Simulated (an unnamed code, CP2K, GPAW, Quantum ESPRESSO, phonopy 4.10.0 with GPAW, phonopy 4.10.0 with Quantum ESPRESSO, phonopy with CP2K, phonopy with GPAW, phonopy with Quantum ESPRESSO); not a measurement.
# TaAgTe3 (Pm-3m): frozen phonons in the unit cell

Is this structure of TaAgTe3 (Pm-3m) stable at the zone centre, and do the programs agree?

Main program and level: Quantum ESPRESSO 7.5; DFT PBEsol, scalar-relativistic, plane waves, PseudoDojo norm-conserving pseudopotentials (first level).

Report form: the programs' logs are mostly left out.

The structure was built from a prototype and need not be the compound's stable phase.

## Step 1: Set-up

The structure is cubic, space group Pm-3m (No. 221). Conventional cell: a = 5.529 Å, b = 5.529 Å, c = 5.529 Å, α = 90.00°, β = 90.00°, γ = 90.00°. Ag has 12 Te at 3.91 Å nearest. Nearest to Ta lie 6 Te at 2.76 Å. Nearest to Te lie 2 Ta at 2.76 Å. Farther neighbours and most contacts between anions are not listed.

As a file:

```cif
data_structure
_symmetry_space_group_name_H-M 'P 1'
_symmetry_Int_Tables_number 1
_cell_length_a 5.5290
_cell_length_b 5.5290
_cell_length_c 5.5290
_cell_angle_alpha 90.000
_cell_angle_beta 90.000
_cell_angle_gamma 90.000
_cell_volume 169.02
loop_
_atom_site_label
_atom_site_type_symbol
_atom_site_fract_x
_atom_site_fract_y
_atom_site_fract_z
_atom_site_occupancy
Ag1 Ag 0.00000 0.00000 0.00000 1
Ta2 Ta 0.50000 0.50000 0.50000 1
Te3 Te 0.50000 0.50000 0.00000 1
Te4 Te 0.50000 0.00000 0.50000 1
Te5 Te 0.00000 0.50000 0.50000 1
```

## Step 2: A probe with smearing

A cheap run with smearing and empty bands tells whether the crystal has a gap, which sets the smearing width and the k meshes later on.

This step: DFT PBEsol, scalar-relativistic, plane waves, PAW; PAW set soft_1 (unnamed code).

Input file input.yaml:

```yaml
crystal:
  lattice:
    - [5.529, 0.0, 0.0]
    - [0.0, 5.529, 0.0]
    - [0.0, 0.0, 5.529]
  atoms:
    - { symbol: Ag, position: [0.0, 0.0, 0.0] }
    - { symbol: Ta, position: [0.5, 0.5, 0.5] }
    - { symbol: Te, position: [0.5, 0.5, 0.0] }
    - { symbol: Te, position: [0.5, 0.0, 0.5] }
    - { symbol: Te, position: [0.0, 0.5, 0.5] }
kpoints:
  mp_grid: { grid: [4, 4, 4] }
hamiltonian:
  xc: pbesol
  pseudopotentials: { kind: paw, paw: { folder: soft_1 }, xc_functional: pbe }
scf:
  occupations: { method: gaussian, width: 0.1 }
output:
  forces: true
  stress: true
  eigenvalues: true
```

Started as:

```
dft run input.yaml --threads 4 --pin off --max-ram 9216MiB --backend cpu --events-out ev --progress --plain --runs-dir out
```

It took 2.3 s on 4 threads of Arm Neoverse V1, shared host; peak memory 0.53 GiB.

Numbers from this step:

| Property | Result |
| --- | --- |
| pressure | -4.751 GPa |
| volume per atom | 33.80 Å³ |
| gap on the k-mesh | 0 eV |

No gap opens on this mesh, so smearing is kept; the start stands at -4.8 GPa.

## Step 3: The level's own cell, Quantum ESPRESSO PBEsol

A level has its own equilibrium cell, which is sought here; levels that aren't relaxed below take the first one's cell. Plane waves with PseudoDojo NC potentials: the basis doesn't move with the atoms and converges with the cutoff.

This step: DFT PBEsol, scalar-relativistic, plane waves, PseudoDojo norm-conserving pseudopotentials (Quantum ESPRESSO 7.5).

Input file relax.py:

```python
import os
import numpy as np
from ase.io import read, write
from ase.calculators.espresso import Espresso, EspressoProfile
from ase.constraints import FixSymmetry
from ase.optimize import BFGS
from ase.filters import FrechetCellFilter

def calculator(label):
    return Espresso(profile=EspressoProfile(command='mpirun -n 4 pw.x -nk 4', pseudo_dir=os.path.abspath('pseudo')), directory=label,
                    pseudopotentials={'Ag': 'Ag.upf', 'Ta': 'Ta.upf', 'Te': 'Te.upf'}, kpts=(6, 6, 6),
                    input_data=dict(ecutwfc=86.0, ecutrho=344.0, occupations='smearing', smearing='fd', degauss=0.00735, conv_thr=1e-10,
                                    mixing_beta=0.7, electron_maxstep=200, tprnfor=True, tstress=True, disk_io='none'))

atoms = read('POSCAR')
atoms.set_constraint(FixSymmetry(atoms, symprec=1e-3))
atoms.calc = calculator('relax')
opt = BFGS(FrechetCellFilter(atoms), trajectory='relax.traj')
if not opt.run(fmax=0.002, steps=80):
    raise RuntimeError('relaxation not converged')
print('cell', atoms.cell.cellpar().round(4), 'volume per atom', round(atoms.get_volume() / len(atoms), 4))
```

Input file POSCAR:

```
Ag Ta Te
 1.0000000000000000
     5.5289999999999999    0.0000000000000000    0.0000000000000000
     0.0000000000000000    5.5289999999999999    0.0000000000000000
     0.0000000000000000    0.0000000000000000    5.5289999999999999
 Ag  Ta  Te 
   1   1   3
Direct
  0.0000000000000000  0.0000000000000000  0.0000000000000000
  0.5000000000000000  0.5000000000000000  0.5000000000000000
  0.5000000000000000  0.5000000000000000  0.0000000000000000
  0.5000000000000000  0.0000000000000000  0.5000000000000000
  0.0000000000000000  0.5000000000000000  0.5000000000000000
```

Started as:

```
python relax.py
```

Step by step:

```csv
step,energy less that of the first step (eV),volume (Å³)
1,0.0000,169.02
2,-0.0411,167.58
3,-0.2515,151.04
4,-0.2569,153.35
5,-0.2570,153.10
```

```csv
"conventional cell, symmetrised",before,after,change
a (Å),5.529,5.350,-3.2 %
b (Å),5.529,5.350,-3.2 %
c (Å),5.529,5.350,-3.2 %
volume (Å³/atom),33.80,30.62,-9.4 %
```

The relaxed structure:

```cif
data_structure
_symmetry_space_group_name_H-M 'P 1'
_symmetry_Int_Tables_number 1
_cell_length_a 5.3496
_cell_length_b 5.3496
_cell_length_c 5.3496
_cell_angle_alpha 90.000
_cell_angle_beta 90.000
_cell_angle_gamma 90.000
_cell_volume 153.10
loop_
_atom_site_label
_atom_site_type_symbol
_atom_site_fract_x
_atom_site_fract_y
_atom_site_fract_z
_atom_site_occupancy
Ag1 Ag 0.00000 0.00000 0.00000 1
Ta2 Ta 0.50000 0.50000 0.50000 1
Te3 Te 0.50000 0.50000 0.00000 1
Te4 Te 0.50000 0.00000 0.50000 1
Te5 Te 0.00000 0.50000 0.50000 1
```

Worked out from the results:

| Quantity | Value |
| --- | --- |
| volume per atom | 30.62 Å³ |

The cutoff is raised for this step, since the stress converges more slowly than the forces and a low one would shrink the cell.

## Step 4: Forces on displaced atoms, Quantum ESPRESSO PBEsol (own cell)

At the zone centre all cells move alike, so single atoms of the unit cell are moved, by 0.02 Å along the few directions that symmetry leaves unlike.

Input file forces.py:

```python
import os
import numpy as np
from ase.io import read, write
from ase.calculators.espresso import Espresso, EspressoProfile
from glob import glob

def calculator(label):
    return Espresso(profile=EspressoProfile(command='mpirun -n 4 pw.x -nk 4', pseudo_dir=os.path.abspath('pseudo')), directory=label,
                    pseudopotentials={'Ag': 'Ag.upf', 'Ta': 'Ta.upf', 'Te': 'Te.upf'}, kpts=(6, 6, 6),
                    input_data=dict(ecutwfc=74.0, ecutrho=296.0, occupations='smearing', smearing='fd', degauss=0.00735, conv_thr=1e-10,
                                    mixing_beta=0.7, electron_maxstep=200, tprnfor=True, tstress=False, disk_io='none'))

forces = []
for name in sorted(glob('POSCAR-*')):
    atoms = read(name, format='vasp')
    atoms.calc = calculator(name.replace('POSCAR', 'disp'))
    forces.append(atoms.get_forces())
    print(name, 'energy', round(atoms.get_potential_energy(), 6), 'eV  largest force', round(float(abs(forces[-1]).max()), 5), 'eV/A', flush=True)
np.save('forces.npy', np.array(forces))
```

Input file POSCAR:

```
Ag Ta Te
 1.0000000000000000
     5.3496461000000028    0.0000000000000000    0.0000000000000000
     0.0000000000000000    5.3496461000000028    0.0000000000000000
     0.0000000000000000    0.0000000000000000    5.3496461000000028
 Ag  Ta  Te 
   1   1   3
Direct
  0.0000000000000000  0.0000000000000000  0.0000000000000000
  0.5000000000000000  0.5000000000000000  0.5000000000000000
  0.5000000000000000  0.5000000000000000  0.0000000000000000
  0.5000000000000000  0.0000000000000000  0.5000000000000000
  0.0000000000000000  0.5000000000000000  0.5000000000000000
```

Input file displace.py:

```python
import phonopy
from phonopy.interface.calculator import read_crystal_structure, write_supercells_with_displacements

cell, info = read_crystal_structure('POSCAR', interface_mode='vasp')
ph = phonopy.Phonopy(cell, supercell_matrix=[1, 1, 1], primitive_matrix='P')
ph.generate_displacements(distance=0.02)
write_supercells_with_displacements('vasp', ph.supercell, ph.supercells_with_displacements)
ph.save('phonopy_disp.yaml')
print(len(ph.supercells_with_displacements), 'displaced supercells of', len(ph.supercell), 'atoms')
```

Started as:

```
python displace.py
python forces.py
```

Hardware: 4 MPI ranks.

The largest force components lie between 0.019 and 0.20 eV/Å.

## Step 5: From forces to phonons, Quantum ESPRESSO PBEsol (own cell)

Forces over shifts give the constants, symmetry fills in the rest, and the drift of the forces is removed so that the acoustic modes vanish at Γ.

Input file phonons.py:

```python
import numpy as np
import phonopy

ph = phonopy.load('phonopy_disp.yaml', produce_fc=False, is_nac=False)
f = np.load('forces.npy')
ph.forces = f - f.mean(axis=1, keepdims=True)
ph.produce_force_constants()
ph.symmetrize_force_constants()
ph.run_qpoints([[0, 0, 0]])
print('THz', np.round(ph.qpoints.frequencies[0], 3))
ph.set_irreps([0, 0, 0], degeneracy_tolerance=0.05)
ph.show_irreps()
```

Started as:

```
python phonons.py
```

Numbers from this step:

| Property | Result |
| --- | --- |
| highest optical zone-centre mode (no LO-TO term) | 202.2 cm⁻¹ |
| lowest optical zone-centre mode | -71.59 cm⁻¹ |

No LO-TO term; unit eigenvectors of the mass-weighted matrix. Modes at Γ, with each element's share of the kinetic energy (negative means imaginary):

```csv
mode,frequency (cm⁻¹),symmetry,Ag %,Ta %,Te %
1,-71.6,T2u,0,0,100
2,-71.6,T2u,0,0,100
3,-71.6,T2u,0,0,100
4,-64.8,T1u,57,4,40
5,-64.8,T1u,57,4,40
6,-64.8,T1u,57,4,40
7,0.0,T1u,16,27,57
8,0.0,T1u,16,27,57
9,0.0,T1u,16,27,57
10,10.3,T1u,27,45,28
11,10.3,T1u,27,45,28
12,10.3,T1u,27,45,28
13,202.2,T1u,0,24,76
14,202.2,T1u,0,24,76
15,202.2,T1u,0,24,76
```

Displacements in mode 1 (-71.6 cm⁻¹), the largest set to 1:
```
Ag1  0.00  0.00  0.00
Ta2  0.00  0.00  0.00
Te3 -1.00 -0.10  0.00
Te4  1.00  0.00  0.11
Te5  0.00  0.10 -0.11
```

Displacements in mode 13 (202.2 cm⁻¹), the largest set to 1:
```
Ag1  0.01  0.00  0.00
Ta2 -0.49  0.00  0.00
Te3 -0.16  0.00  0.00
Te4 -0.16  0.00  0.00
Te5  1.00  0.00  0.00
```

The lowest optical mode at Γ is imaginary, 72i cm⁻¹.

## Step 6: The level's own cell, GPAW LDA

A level has its own equilibrium cell, which is sought here; levels that aren't relaxed below take the first one's cell. Plane waves don't move with the atoms and converge with the cutoff; the PAW setups add fixed atomic parts.

This step: DFT LDA, scalar-relativistic, plane waves, GPAW PAW setups (GPAW 26.7.0).

Input file relax.py:

```python
import os
import numpy as np
from ase.io import read, write
from gpaw import GPAW, PW, FermiDirac
from ase.constraints import FixSymmetry
from ase.optimize import BFGS
from ase.filters import FrechetCellFilter

def calculator(label):
    return GPAW(mode=PW(650), xc='LDA', kpts={'size': (8, 8, 8), 'gamma': True}, occupations=FermiDirac(0.1),
                convergence={'forces': 1e-4, 'density': 1e-7}, maxiter=200, txt=label + '.txt')

atoms = read('POSCAR')
atoms.set_constraint(FixSymmetry(atoms, symprec=1e-3))
atoms.calc = calculator('relax')
opt = BFGS(FrechetCellFilter(atoms), trajectory='relax.traj')
if not opt.run(fmax=0.002, steps=80):
    raise RuntimeError('relaxation not converged')
print('cell', atoms.cell.cellpar().round(4), 'volume per atom', round(atoms.get_volume() / len(atoms), 4))
```

POSCAR is that of step 4.

Started as:

```
mpirun -n 4 gpaw python relax.py
```

Step by step:

```csv
step,energy less that of the first step (eV),volume (Å³)
1,0.0000,153.10
2,-0.0076,152.53
3,-0.0410,147.19
4,-0.0411,147.45
```

```csv
"conventional cell, symmetrised",before,after,change
a (Å),5.350,5.283,-1.2 %
b (Å),5.350,5.283,-1.2 %
c (Å),5.350,5.283,-1.2 %
volume (Å³/atom),30.62,29.49,-3.7 %
```

The relaxed structure:

```cif
data_structure
_symmetry_space_group_name_H-M 'P 1'
_symmetry_Int_Tables_number 1
_cell_length_a 5.2830
_cell_length_b 5.2830
_cell_length_c 5.2830
_cell_angle_alpha 90.000
_cell_angle_beta 90.000
_cell_angle_gamma 90.000
_cell_volume 147.45
loop_
_atom_site_label
_atom_site_type_symbol
_atom_site_fract_x
_atom_site_fract_y
_atom_site_fract_z
_atom_site_occupancy
Ag1 Ag 0.00000 0.00000 0.00000 1
Ta2 Ta 0.50000 0.50000 0.50000 1
Te3 Te 0.50000 0.50000 0.00000 1
Te4 Te 0.50000 0.00000 0.50000 1
Te5 Te 0.00000 0.50000 0.50000 1
```

Numbers from this step:

```yaml
volume_per_atom: 29.49 Å³
```

Its volume is 3.7 % below that of the first level. The cutoff is raised for this step, since the stress converges more slowly than the forces and a low one would shrink the cell.

## Step 7: Forces on displaced atoms, GPAW LDA (own cell)

Input file forces.py:

```python
import os
import numpy as np
from ase.io import read, write
from gpaw import GPAW, PW, FermiDirac
from glob import glob
from ase.parallel import parprint, world

def calculator(label):
    return GPAW(mode=PW(500), xc='LDA', kpts={'size': (8, 8, 8), 'gamma': True}, occupations=FermiDirac(0.1),
                convergence={'forces': 1e-4, 'density': 1e-7}, maxiter=200, txt=label + '.txt')

forces = []
for name in sorted(glob('POSCAR-*')):
    atoms = read(name, format='vasp')
    atoms.calc = calculator(name.replace('POSCAR', 'disp'))
    forces.append(atoms.get_forces())
    parprint(name, 'energy', round(atoms.get_potential_energy(), 6), 'eV  largest force', round(float(abs(forces[-1]).max()), 5), 'eV/A', flush=True)
if world.rank == 0:
    np.save('forces.npy', np.array(forces))
```

Input file POSCAR:

```
Ag Ta Te
 1.0000000000000000
     5.2830342999999989    0.0000000000000000    0.0000000000000000
     0.0000000000000000    5.2830342999999989    0.0000000000000000
     0.0000000000000000    0.0000000000000000    5.2830342999999989
 Ag  Ta  Te 
   1   1   3
Direct
  0.0000000000000000  0.0000000000000000  0.0000000000000000
  0.5000000000000000  0.5000000000000000  0.5000000000000000
  0.5000000000000000  0.5000000000000000  0.0000000000000000
  0.5000000000000000  0.0000000000000000  0.5000000000000000
  0.0000000000000000  0.5000000000000000  0.5000000000000000
```

displace.py is that of step 4.

Started as:

```
python displace.py
mpirun -n 4 gpaw python forces.py
```

Worked out from the results:

| Item | Value |
| --- | --- |
| net force left over, by displaced cell | 1.00e-5, 0, 0 eV/Å |

The largest force components lie between 0.020 and 0.21 eV/Å.

## Step 8: Force constants by phonopy, GPAW LDA (own cell)

phonons.py is that of step 5.

Started as:

```
python phonons.py
```

Numbers from this step:

```yaml
highest_optical_zone_centre_mode_no_lo_to_term: 212.2 cm⁻¹
lowest_optical_zone_centre_mode: -70.55 cm⁻¹
```

No LO-TO term; unit eigenvectors of the mass-weighted matrix. Modes at Γ, with each element's share of the kinetic energy (negative means imaginary):

```csv
mode,frequency (cm⁻¹),Ag %,Ta %,Te %
1,-70.5,0,0,100
2,-70.5,0,0,100
3,-70.5,0,0,100
4,-69.7,51,6,43
5,-69.7,51,6,43
6,-69.7,51,6,43
7,-12.6,33,43,24
8,-12.6,33,43,24
9,-12.6,33,43,24
10,0.0,16,27,57
11,0.0,16,27,57
12,0.0,16,27,57
13,212.2,0,24,76
14,212.2,0,24,76
15,212.2,0,24,76
```

Displacements in mode 3 (-70.5 cm⁻¹), the largest set to 1:
```
Ag1  0.00  0.00  0.00
Ta2  0.00  0.00  0.00
Te3  0.44 -0.46  0.00
Te4 -0.44  0.00  1.00
Te5  0.00  0.46 -1.00
```

Displacements in mode 15 (212.2 cm⁻¹), the largest set to 1:
```
Ag1  0.01  0.00  0.00
Ta2 -0.49  0.00  0.00
Te3 -0.16  0.00  0.00
Te4 -0.16  0.00  0.00
Te5  1.00  0.00  0.00
```

The highest optical mode goes from 202 cm⁻¹ in the first level to 212 cm⁻¹, in a cell 3.7 % smaller, which alone would push it that way.

## Step 9: Side by side: Quantum ESPRESSO PBEsol PseudoDojo 74 (own cell) and GPAW LDA 500 (own cell)

Modes are matched by rank at each shared wavevector, so modes of unlike symmetry can be paired where their order differs.

Worked out from the results:

- root-mean-square difference: 12.75 cm⁻¹
- largest difference: 22.9 cm⁻¹

Mode numbers are those of the first run; the acoustic modes at Γ are left out. Frequencies side by side, by row:

```csv
q (reciprocal lattice),mode,Quantum ESPRESSO PBEsol PseudoDojo 74 (own cell) (cm⁻¹),GPAW LDA 500 (own cell) (cm⁻¹)
0 0 0,1,-71.59,-70.55
0 0 0,2,-71.59,-70.55
0 0 0,3,-71.59,-70.55
0 0 0,4,-64.75,-69.72
0 0 0,5,-64.75,-69.72
0 0 0,6,-64.75,-69.72
0 0 0,10,10.26,-12.64
0 0 0,11,10.26,-12.64
0 0 0,12,10.26,-12.64
0 0 0,13,202.2,212.2
0 0 0,14,202.2,212.2
0 0 0,15,202.2,212.2
```

The largest difference on the solved modes is 22.9 cm⁻¹, 11 % of the first level's highest frequency, between 10 and 13i cm⁻¹ as paired by rank.

## Step 10: Forces on displaced atoms, GPAW LDA dzp

Atomic orbitals (dzp) on a grid make a smaller and less complete basis than plane waves.

This step: DFT LDA, scalar-relativistic, numerical atomic orbitals (dzp), GPAW PAW setups (GPAW 26.7.0).

Edit forces.py of step 7 so:

```diff
@@ -3,3 +3,3 @@
 from ase.io import read, write
-from gpaw import GPAW, PW, FermiDirac
+from gpaw import GPAW, FermiDirac
 from glob import glob
@@ -8,4 +8,4 @@
 def calculator(label):
-    return GPAW(mode=PW(500), xc='LDA', kpts={'size': (8, 8, 8), 'gamma': True}, occupations=FermiDirac(0.1),
-                convergence={'forces': 1e-4, 'density': 1e-7}, maxiter=200, txt=label + '.txt')
+    return GPAW(mode='lcao', basis='dzp', h=0.14, xc='LDA', kpts={'size': (8, 8, 8), 'gamma': True},
+                occupations=FermiDirac(0.1), convergence={'density': 1e-7}, maxiter=200, txt=label + '.txt')
```

Input file POSCAR:

```
Ag Ta Te
 1.0000000000000000
     5.3496461000000028    0.0000000000000000    0.0000000000000000
     0.0000000000000000    5.3496461000000028    0.0000000000000000
     0.0000000000000000    0.0000000000000000    5.3496461000000028
 Ag  Ta  Te 
   1   1   3
Direct
  0.0000000000000000  0.0000000000000000  0.0000000000000000
  0.5000000000000000  0.5000000000000000  0.5000000000000000
  0.5000000000000000  0.5000000000000000  0.0000000000000000
  0.5000000000000000  0.0000000000000000  0.5000000000000000
  0.0000000000000000  0.5000000000000000  0.5000000000000000
```

displace.py is that of step 7.

Started as:

```
python displace.py
mpirun -n 4 gpaw python forces.py
```

The run was cut off at its time limit.

The time allotted to this level ran out, so this level gives no phonons.

(Part 1 of 2 ends here.)

[Host names and launcher messages were left out of these logs when they were recorded.]

[Logs are printed without paths, hosts, clocks, repeated set-up lines and the standing remarks that a program may print on its own settings, such as how far it seeks lower states.]

[Hosts, paths, dates, database ids (printed as entryN), source tags and the programs' standing remarks are cut or masked in the printed files.]
